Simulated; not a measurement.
# Te2As (built on the sites of a database entry of BiO2): a soft mode frozen in, part 2 of 3

Wanted: the energy along a soft mode of Te2As (built on the sites of a database entry of BiO2) and the structure at the end.

DFT LDA, scalar-relativistic, plane waves, PAW.

So far, highest frequency on the path or at a solved wavevector (cm⁻¹): step 2 (the dispersion) 108. Also lowest frequency on the path (cm⁻¹): step 2 -72.5.

The structure was built from a prototype and need not be the compound's stable phase.

## (6) Relaxing from the distorted cell

Starting from the lowest point found, all atoms and the cell are let go, so that strain and other modes of the same symmetry can join in.

Input file input.yaml:

```yaml
crystal:
  lattice:
    - [0.0, -3.4682328996, -3.4682328996]
    - [0.0, 3.4682328996, -3.4682328996]
    - [6.9364657992, 0.0, 0.0]
  atoms:
    - { symbol: As, position: [0.4082535514, 0.5, 0.5] }
    - { symbol: As, position: [0.0917464486, 0.0, 0.0] }
    - { symbol: Te, position: [-0.0156288062, 0.5, 0.25] }
    - { symbol: Te, position: [0.5156288062, 0.0, 0.75] }
    - { symbol: Te, position: [-0.0156288062, 0.5, 0.75] }
    - { symbol: Te, position: [0.5156288062, 0.0, 0.25] }
kpoints:
  mp_grid: { grid: [6, 6, 4] }
hamiltonian:
  xc: lda
scf:
  occupations: { method: methfessel_paxton, width: 0.15 }
output:
  forces: true
  stress: true
  eigenvalues: true
relax:
  adjacent_minimum: "off"
  f_tol: 0.002
  max_steps: 120
  cell: { stress_tol: 0.03 }
```

Started as:

```console
> dft run input.yaml --threads 8 --pin off --max-ram 14336MiB --backend cpu --events-out ev --progress --plain --runs-dir out
```

Numbers of over 12 decimals in the logs are rounded to 6 here.

The program printed:

```text
[...]
Crystal: 6 atoms, lattice volume = 166.872 Å³
Basis set: ecut = 420 eV, 3299 PW (Γ)
Bands: 57, of which v1, the nominal top of the filled ones, is band 47 counted from 1 (46 counted from 0)
Symmetry: 8 space group operations
[...]
k-points: 48 of 144
[...]
SCF iter   1: F=—  HF=-36854.268563 eV  |F-HF|=—  |Δ(HF+E_count)|=         —  Δρ=5.31e-3  dr2=4.72e-2  ethr=1.77e-3  ⟨swp⟩=8.2  Hψ=11097  notcnv=0
[...]
SCF iter   6: F=-36854.248754 eV  HF=-36854.248754 eV  |F-HF|=7.52e-8  |Δ(HF+E_count)|=   1.70e-6  S|Δr|=    0.00e0  Δρ=5.20e-6  dr2=6.89e-8  ethr=1.06e-10  ⟨swp⟩=9.5  Hψ=14242  notcnv=0
SCF 1 converged in 6 iterations: F = -36854.248754 eV  dr2 = 6.89e-8
[...]
relax step   1: F+E_penalty+E_count = -36854.24875418 eV  Δ(F+E_penalty+E_count) = +0.000e0 eV  max|allowed force component| = 1.450e-1 eV/Å  Δτ_max = 0.0000 Å  P = +1.401 GPa  Ω = 166.872 Å³  (6 SCF iters, dr2 threshold 1.00e-7 eV, accepted)
Crystal: 6 atoms, lattice volume = 173.011 Å³
Basis set: ecut = 420 eV, 3399 PW (Γ)
[...]
iter 1 solved again at ethr=1.71e-5 eV; its pass at ethr=3.10e-3 eV (dr2=1.61e-2 eV) is discarded
[...]
SCF iter   6: F=-36854.330779 eV  HF=-36854.330779 eV  |F-HF|=1.86e-9  |Δ(HF+E_count)|=   5.37e-8  S|Δr|=    0.00e0  Δρ=4.30e-6  dr2=2.18e-8  ethr=4.98e-10  ⟨swp⟩=2.2  Hψ=9291  notcnv=0
SCF 2 converged in 6 iterations: F = -36854.330779 eV  dr2 = 2.18e-8
relax step   2: F+E_penalty+E_count = -36854.33077887 eV  Δ(F+E_penalty+E_count) = -8.202e-2 eV  max|allowed force component| = 1.538e-1 eV/Å  Δτ_max = 0.1198 Å  P = -1.004 GPa  Ω = 173.011 Å³  energy of the carried Pulay correction = -1.478e-3 eV  (6 SCF iters, dr2 threshold 6.00e-7 eV, accepted)
Crystal: 6 atoms, lattice volume = 172.085 Å³
Basis set: ecut = 420 eV, 3379 PW (Γ)
[...]
SCF iter   5: F=-36854.407005 eV  HF=-36854.407005 eV  |F-HF|=3.38e-7  |Δ(HF+E_count)|=   1.76e-7  S|Δr|=    0.00e0  Δρ=1.38e-5  dr2=4.61e-7  ethr=6.38e-10  ⟨swp⟩=8.5  Hψ=13220  notcnv=0
SCF 3 converged in 5 iterations: F = -36854.407005 eV  dr2 = 4.61e-7
relax step   3: F+E_penalty+E_count = -36854.40700476 eV  Δ(F+E_penalty+E_count) = -7.623e-2 eV  max|allowed force component| = 1.461e-1 eV/Å  Δτ_max = 0.0276 Å  P = -0.616 GPa  Ω = 172.085 Å³  energy of the carried Pulay correction = -1.259e-3 eV  (5 SCF iters, dr2 threshold 6.00e-7 eV, accepted)
[... from here on, the SCF cycles and remarks between the steps are left out ...]
relax step   4: F+E_penalty+E_count = -36854.52961655 eV  Δ(F+E_penalty+E_count) = -1.226e-1 eV  max|allowed force component| = 1.256e-1 eV/Å  Δτ_max = 0.0419 Å  P = -0.758 GPa  Ω = 173.259 Å³  energy of the carried Pulay correction = -1.537e-3 eV  (6 SCF iters, dr2 threshold 6.00e-7 eV, accepted)
relax step   5: F+E_penalty+E_count = -36854.64007680 eV  Δ(F+E_penalty+E_count) = -1.105e-1 eV  max|allowed force component| = 1.038e-1 eV/Å  Δτ_max = 0.0677 Å  P = -0.755 GPa  Ω = 173.759 Å³  energy of the carried Pulay correction = -1.655e-3 eV  (5 SCF iters, dr2 threshold 6.00e-7 eV, accepted)
relax step   6: F+E_penalty+E_count = -36854.69330703 eV  Δ(F+E_penalty+E_count) = -5.323e-2 eV  max|allowed force component| = 1.906e-1 eV/Å  Δτ_max = 0.0626 Å  P = +0.168 GPa  Ω = 172.232 Å³  energy of the carried Pulay correction = -1.294e-3 eV  (6 SCF iters, dr2 threshold 6.00e-7 eV, accepted)
relax step   7: F+E_penalty+E_count = -36854.71190616 eV  Δ(F+E_penalty+E_count) = -1.860e-2 eV  max|allowed force component| = 2.479e-1 eV/Å  Δτ_max = 0.0840 Å  P = +1.212 GPa  Ω = 164.921 Å³  energy of the carried Pulay correction = +4.814e-4 eV  (6 SCF iters, dr2 threshold 6.00e-7 eV, accepted)
relax step   8: F+E_penalty+E_count = -36854.77885534 eV  Δ(F+E_penalty+E_count) = -6.695e-2 eV  max|allowed force component| = 1.567e-1 eV/Å  Δτ_max = 0.0373 Å  P = +0.097 GPa  Ω = 167.180 Å³  energy of the carried Pulay correction = -7.539e-5 eV  (6 SCF iters, dr2 threshold 6.00e-7 eV, accepted)
relax step   9: F+E_penalty+E_count = -36854.83569278 eV  Δ(F+E_penalty+E_count) = -5.684e-2 eV  max|allowed force component| = 1.012e-1 eV/Å  Δτ_max = 0.0560 Å  P = +0.028 GPa  Ω = 163.968 Å³  energy of the carried Pulay correction = +7.186e-4 eV  (6 SCF iters, dr2 threshold 6.00e-7 eV, accepted)
relax step  10: F+E_penalty+E_count = -36854.85204621 eV  Δ(F+E_penalty+E_count) = -1.635e-2 eV  max|allowed force component| = 7.257e-2 eV/Å  Δτ_max = 0.0707 Å  P = -0.095 GPa  Ω = 163.783 Å³  energy of the carried Pulay correction = +7.649e-4 eV  (6 SCF iters, dr2 threshold 6.00e-7 eV, accepted)
relax step  11: F+E_penalty+E_count = -36854.85642492 eV  Δ(F+E_penalty+E_count) = -4.379e-3 eV  max|allowed force component| = 5.574e-2 eV/Å  Δτ_max = 0.0080 Å  P = +0.160 GPa  Ω = 162.886 Å³  energy of the carried Pulay correction = +9.896e-4 eV  (4 SCF iters, dr2 threshold 3.29e-7 eV, accepted)
relax step  12: F+E_penalty+E_count = -36854.85976482 eV  Δ(F+E_penalty+E_count) = -3.340e-3 eV  max|allowed force component| = 4.130e-2 eV/Å  Δτ_max = 0.0303 Å  P = +0.036 GPa  Ω = 162.015 Å³  energy of the carried Pulay correction = +1.209e-3 eV  (5 SCF iters, dr2 threshold 2.71e-7 eV, accepted)
relax step  13: F+E_penalty+E_count = -36854.86036625 eV  Δ(F+E_penalty+E_count) = -6.014e-4 eV  max|allowed force component| = 1.242e-2 eV/Å  Δτ_max = 0.0100 Å  P = +0.078 GPa  Ω = 162.288 Å³  energy of the carried Pulay correction = +1.140e-3 eV  (5 SCF iters, dr2 threshold 1.07e-7 eV, accepted)
relax step  14: F+E_penalty+E_count = -36854.86069595 eV  Δ(F+E_penalty+E_count) = -3.297e-4 eV  max|allowed force component| = 8.728e-3 eV/Å  Δτ_max = 0.0053 Å  P = -0.034 GPa  Ω = 162.532 Å³  energy of the carried Pulay correction = +1.078e-3 eV  (4 SCF iters, dr2 threshold 1.51e-7 eV, accepted)
relax step  15: F+E_penalty+E_count = -36854.86087760 eV  Δ(F+E_penalty+E_count) = -1.817e-4 eV  max|allowed force component| = 2.836e-3 eV/Å  Δτ_max = 0.0021 Å  P = +0.020 GPa  Ω = 162.347 Å³  energy of the carried Pulay correction = +1.125e-3 eV  (4 SCF iters, dr2 threshold 1.72e-8 eV, accepted)
relax step  16: F+E_penalty+E_count = -36854.86086707 eV  Δ(F+E_penalty+E_count) = +1.053e-5 eV  max|allowed force component| = 1.213e-3 eV/Å  Δτ_max = 0.0017 Å  P = -0.010 GPa  Ω = 162.406 Å³  energy of the carried Pulay correction = +1.110e-3 eV  (4 SCF iters, dr2 threshold 4.94e-9 eV, accepted)
relax step  17: F+E_penalty+E_count = -36854.86088926 eV  Δ(F+E_penalty+E_count) = -2.218e-5 eV  max|allowed force component| = 2.449e-4 eV/Å  Δτ_max = 0.0013 Å  P = +0.001 GPa  Ω = 162.362 Å³  energy of the carried Pulay correction = +1.121e-3 eV  (4 SCF iters, dr2 threshold 2.76e-9 eV, accepted)
relax step  18: F+E_penalty+E_count = -36854.91441623 eV  Δ(F+E_penalty+E_count) = -5.353e-2 eV  max|allowed force component| = 3.385e-3 eV/Å  Δτ_max = 0.0000 Å  P = +0.557 GPa  Ω = 162.362 Å³  stress off target by 1.54e0 GPa  SCF on the basis re-selected at this cell (its energy is not comparable with the rows above)  (8 SCF iters)
relax step  19: F+E_penalty+E_count = -36854.94342927 eV  Δ(F+E_penalty+E_count) = -2.901e-2 eV  max|allowed force component| = 3.167e-2 eV/Å  Δτ_max = 0.0603 Å  P = +0.492 GPa  Ω = 163.887 Å³  energy of the carried Pulay correction = -3.931e-4 eV  (5 SCF iters, dr2 threshold 6.00e-7 eV, accepted)
relax step  20: F+E_penalty+E_count = -36854.96456893 eV  Δ(F+E_penalty+E_count) = -2.114e-2 eV  max|allowed force component| = 6.458e-2 eV/Å  Δτ_max = 0.1042 Å  P = -0.144 GPa  Ω = 167.787 Å³  energy of the carried Pulay correction = -1.352e-3 eV  (6 SCF iters, dr2 threshold 6.00e-7 eV, accepted)
relax step  21: F+E_penalty+E_count = -36854.96862231 eV  Δ(F+E_penalty+E_count) = -4.053e-3 eV  max|allowed force component| = 1.350e-2 eV/Å  Δτ_max = 0.0245 Å  P = -0.174 GPa  Ω = 167.285 Å³  energy of the carried Pulay correction = -1.235e-3 eV  (5 SCF iters, dr2 threshold 2.61e-7 eV, accepted)
relax step  22: F+E_penalty+E_count = -36854.96933534 eV  Δ(F+E_penalty+E_count) = -7.130e-4 eV  max|allowed force component| = 8.774e-3 eV/Å  Δτ_max = 0.0061 Å  P = +0.127 GPa  Ω = 166.182 Å³  energy of the carried Pulay correction = -9.693e-4 eV  (5 SCF iters, dr2 threshold 1.47e-7 eV, accepted)
relax step  23: F+E_penalty+E_count = -36854.96940369 eV  Δ(F+E_penalty+E_count) = -6.834e-5 eV  max|allowed force component| = 2.461e-3 eV/Å  Δτ_max = 0.0015 Å  P = -0.019 GPa  Ω = 166.548 Å³  energy of the carried Pulay correction = -1.057e-3 eV  (4 SCF iters, dr2 threshold 5.51e-8 eV, accepted)
relax step  24: F+E_penalty+E_count = -36854.96944100 eV  Δ(F+E_penalty+E_count) = -3.731e-5 eV  max|allowed force component| = 2.934e-3 eV/Å  Δτ_max = 0.0017 Å  P = -0.011 GPa  Ω = 166.489 Å³  energy of the carried Pulay correction = -1.043e-3 eV  (4 SCF iters, dr2 threshold 7.56e-9 eV, accepted)
relax step  25: F+E_penalty+E_count = -36854.96943810 eV  Δ(F+E_penalty+E_count) = +2.896e-6 eV  max|allowed force component| = 1.532e-3 eV/Å  Δτ_max = 0.0010 Å  P = +0.005 GPa  Ω = 166.503 Å³  energy of the carried Pulay correction = -1.045e-3 eV  (5 SCF iters, dr2 threshold 5.38e-10 eV, accepted)
[...]
SCF iter   6: F=-36854.970552 eV  HF=-36854.970552 eV  |F-HF|=0.00e0  |Δ(HF+E_count)|=  2.91e-11  S|Δr|=    0.00e0  Δρ=4.55e-8  dr2=4.23e-12  ethr=1.00e-12  ⟨swp⟩=8.1  Hψ=13309  notcnv=0
SCF 26 converged in 6 iterations: F = -36854.970552 eV  dr2 = 4.23e-12
relax step  26: F+E_penalty+E_count = -36854.97055165 eV  Δ(F+E_penalty+E_count) = -1.114e-3 eV  max|allowed force component| = 1.528e-3 eV/Å  Δτ_max = 0.0000 Å  P = +0.003 GPa  Ω = 166.503 Å³  stress off target by 2.01e-2 GPa  SCF on the basis re-selected at this cell (its energy is not comparable with the rows above)  (6 SCF iters)
[...]
SCF converged after 6 iterations
[...]
Free energy (F): -36854.970552 eV
[...]
Internal energy: -36854.970398 eV  (E = F + TS)
E sigma→0 (E₀):  -36854.970513 eV
Entropy (-TS):   -0.000154 eV (-0.026 meV/atom)
Fermi energy:    9.943168 eV
[...]
--- Forces (eV/Å), atoms counted from 1 ---
  atom   1  As     0.00000000     0.00064586     0.00064586
  atom   2  As    -0.00000000    -0.00064586    -0.00064586
  atom   3  Te     0.00152777     0.00148047     0.00148047
  atom   4  Te     0.00152777    -0.00148047    -0.00148047
  atom   5  Te    -0.00152777     0.00148047     0.00148047
  atom   6  Te    -0.00152777    -0.00148047    -0.00148047
  max |Σ_I F_I| component: 3.47e-18 eV/Å
--- Stress (GPa, compression-positive) ---
        0.016246       0.000000      -0.000000
        0.000000      -0.003243       0.016889
       -0.000000       0.016889      -0.003243
  P = ⅓ Tr σ = 0.0033 GPa (0.033 kbar)
--- Band table (eV; the first three rows and the last of 48) ---
  k-point 0: bands = [... 43 lower, 8.6233, 9.2584, 10.7736, 10.7876, 10.8802, 10.9836, 11.2832, 11.7766, ... 6 higher]
  k-point 1: bands = [... 43 lower, 9.3360, 9.3803, 10.1303, 10.3343, 10.4525, 11.3021, 11.4465, 11.6806, ... 6 higher]
  k-point 2: bands = [... 43 lower, 8.6791, 9.8204, 9.8204, 10.1013, 10.1013, 11.5874, 11.5874, 11.9355, ... 6 higher]
  k-point 47: bands = [... 43 lower, 7.3338, 8.1195, 8.1195, 9.1244, 9.1244, 10.4047, 10.4047, 11.9416, ... 6 higher]
--- Relaxed structure (24 steps of the walk, 24 accepted, 2 SCFs on fresh bases) ---
  F+E_penalty+E_count = -36854.97055165 eV   max|allowed force component| = 1.528e-3 eV/Å   (the final SCF, on the basis selected at the relaxed cell)
  cell:  # Å, volume = 166.5029 Å³
    - [0, -4.491810, -4.491810]
    - [0, 2.701434, -2.701434]
    - [6.860819, 0, 0]
  atoms:
    - { symbol: As, position: [0.339691, 0.5, 0.500000] }
    - { symbol: As, position: [0.160309, 0.0, 2.142676863319875e-19] }
    - { symbol: Te, position: [-0.024522, 0.5, 0.271313] }
    - { symbol: Te, position: [0.524522, 0.0, 0.771313] }
    - { symbol: Te, position: [-0.024522, 0.5, 0.728687] }
    - { symbol: Te, position: [0.524522, 0.0, 0.228687] }
```

Run time: 1.7 min. Hardware: 8 threads of Arm Neoverse V1, shared host; peak memory 0.84 GiB; 13 min of CPU time.

Relaxation path (22 of 26):

```
step  energy less that of the first step (eV)  largest force component (eV/Å)  pressure (GPa)  volume (Å³)
   1                                   0.0000                          0.1450            1.40       166.87
   2                                  -0.0820                          0.1538           -1.00       173.01
   3                                  -0.1583                          0.1461           -0.62       172.08
   5                                  -0.3913                          0.1038           -0.75       173.76
   6                                  -0.4446                          0.1906            0.17       172.23
   7                                  -0.4632                          0.2479            1.21       164.92
   8                                  -0.5301                          0.1567            0.10       167.18
   9                                  -0.5869                          0.1012            0.03       163.97
  11                                  -0.6077                          0.0557            0.16       162.89
  12                                  -0.6110                          0.0413            0.04       162.01
  13                                  -0.6116                          0.0124            0.08       162.29
  14                                  -0.6119                          0.0087           -0.03       162.53
  15                                  -0.6121                          0.0028            0.02       162.35
  16                                  -0.6121                          0.0012           -0.01       162.41
 18*                                  -0.6657                          0.0034            0.56       162.36
  19                                  -0.6947                          0.0317            0.49       163.89
  20                                  -0.7158                          0.0646           -0.14       167.79
  21                                  -0.7199                          0.0135           -0.17       167.28
  22                                  -0.7206                          0.0088            0.13       166.18
  24                                  -0.7207                          0.0029           -0.01       166.49
  25                                  -0.7207                          0.0015            0.01       166.50
 26*                                  -0.7218                          0.0015            0.00       166.50
```

Relaxation steps marked * repeat the geometry before them on a plane-wave basis chosen anew for their cell, so energy and pressure can jump there. Other such steps can lie between the rows shown.

The run keeps the 8 symmetry operations that it works with, so distortions that break them were not tested.

```csv
cell as run,before,after,change
a (Å),4.905,6.352,+29.5 %
b (Å),4.905,3.820,-22.1 %
c (Å),6.936,6.861,-1.1 %
volume (Å³/atom),27.81,27.75,-0.2 %
```

The atoms that moved most (Å, as changes of fractional coordinates times the final cell):

| atom | dx | dy | dz | length |
| --- | --- | --- | --- | --- |
| As2 | 0.000 | -0.308 | -0.308 | 0.436 |
| As1 | 0.000 | 0.308 | 0.308 | 0.436 |
| Te5 | -0.146 | 0.040 | 0.040 | 0.157 |
| Te4 | 0.146 | -0.040 | -0.040 | 0.157 |
| Te3 | 0.146 | 0.040 | 0.040 | 0.157 |
| Te6 | -0.146 | -0.040 | -0.040 | 0.157 |

This step gave:

| Property | Result |
| --- | --- |
| pressure | 0.003253 GPa |
| volume per atom | 27.75 Å³ |

The distorted start has space group Pmmn; the relaxation ends in Pmmn.

## (7) The new phase in its own primitive cell

The relaxed structure is symmetrised, reduced to its primitive cell and relaxed tightly, as its phonons need.

Input file input.yaml:

```yaml
crystal:
  lattice:
    - [3.8204048264, 0.0, 0.0]
    - [0.0, 6.8608186619, 0.0]
    - [0.0, 0.0, 6.3523792306]
  atoms:
    - { symbol: As, position: [0.5, 0.5, 0.0896914478] }
    - { symbol: As, position: [0.0, 0.0, 0.9103085522] }
    - { symbol: Te, position: [0.5, 0.7286866125, 0.7254781026] }
    - { symbol: Te, position: [0.0, 0.2286866125, 0.2745218974] }
    - { symbol: Te, position: [0.5, 0.2713133875, 0.7254781026] }
    - { symbol: Te, position: [0.0, 0.7713133875, 0.2745218974] }
kpoints:
  mp_grid: { grid: [8, 6, 6] }
hamiltonian:
  xc: lda
scf:
  occupations: { method: methfessel_paxton, width: 0.15 }
output:
  forces: true
  stress: true
  eigenvalues: true
relax:
  adjacent_minimum: "off"
  f_tol: 0.001
  max_steps: 60
  cell: { stress_tol: 0.01 }
```

The program printed:

```text
[...]
Crystal: 6 atoms, lattice volume = 166.503 Å³
Basis set: ecut = 420 eV, 3255 PW (Γ)
Bands: 57, of which v1, the nominal top of the filled ones, is band 47 counted from 1 (46 counted from 0)
Symmetry: 8 space group operations
[...]
k-points: 80 of 288
[...]
cell:  # Å, volume = 166.5251 Å³
    - [3.789770, 0, 0]
    - [0, 6.894262, 0]
    - [0, 0, 6.373517]
  atoms:
    - { symbol: As, position: [0.5, 0.5, 0.091136] }
    - { symbol: As, position: [0, 0, 0.908864] }
    - { symbol: Te, position: [0.5, 0.725676, 0.727083] }
    - { symbol: Te, position: [0, 0.225676, 0.272917] }
    - { symbol: Te, position: [0.5, 0.274324, 0.727083] }
    - { symbol: Te, position: [0, 0.774324, 0.272917] }
[key lines of the parts left out:]
SCF converged after 6 iterations
Free energy (F): -36854.975148 eV
Fermi energy:    9.873124 eV
P = ⅓ Tr σ = -0.0040 GPa (-0.040 kbar)
```

The job ended after 38 s (8 threads; peak memory 0.99 GiB).

The steps of the relaxation:

| step | energy less that of the first step (eV) | largest force component (eV/Å) | pressure (GPa) | volume (Å³) |
| --- | --- | --- | --- | --- |
| 1 | 0.0000 | 0.0517 | 0.04 | 166.50 |
| 2 | -0.0041 | 0.0101 | -0.08 | 166.65 |
| 3 | -0.0047 | 0.0043 | 0.01 | 166.52 |
| 4 | -0.0047 | 0.0010 | 0.01 | 166.49 |
| 5 | -0.0047 | 0.0006 | 0.00 | 166.53 |
| 6* | -0.0047 | 0.0006 | 0.00 | 166.53 |

Relaxation steps marked * repeat the geometry before them on a plane-wave basis chosen anew for their cell, so energy and pressure can jump there.

Forces are held to the 8 operations that the run works with; a distortion that breaks them can't arise in this run.

| conventional cell, symmetrised | before | after | change |
| --- | --- | --- | --- |
| a (Å) | 3.820 | 3.790 | -0.8 % |
| b (Å) | 6.861 | 6.894 | +0.5 % |
| c (Å) | 6.352 | 6.374 | +0.3 % |
| volume (Å³/atom) | 27.75 | 27.75 | +0.0 % |

The atoms that moved most (Å, as changes of fractional coordinates times the final cell):

```csv
atom,dx,dy,dz,length
Te4,0.000,-0.021,-0.010,0.023
Te5,0.000,0.021,0.010,0.023
Te6,0.000,0.021,-0.010,0.023
Te3,0.000,-0.021,0.010,0.023
As1,0.000,0.000,0.009,0.009
As2,0.000,0.000,-0.009,0.009
```

This step gave:

| Quantity | Value |
| --- | --- |
| pressure | -0.004015 GPa |

The largest force component left is 0.60 meV/Å and the pressure is -0.004 GPa, within the tolerances set. The cell now holds 27.75 Å³/atom.

(Continued in part 3 of 3.)

[Logs are printed without paths, hosts, clocks, repeated set-up lines and the standing remarks that a program may print on its own settings, such as how far it seeks lower states.]

[Hosts, paths, dates, database ids (printed as entryN), source tags and the programs' standing remarks are cut or masked in the printed files.]
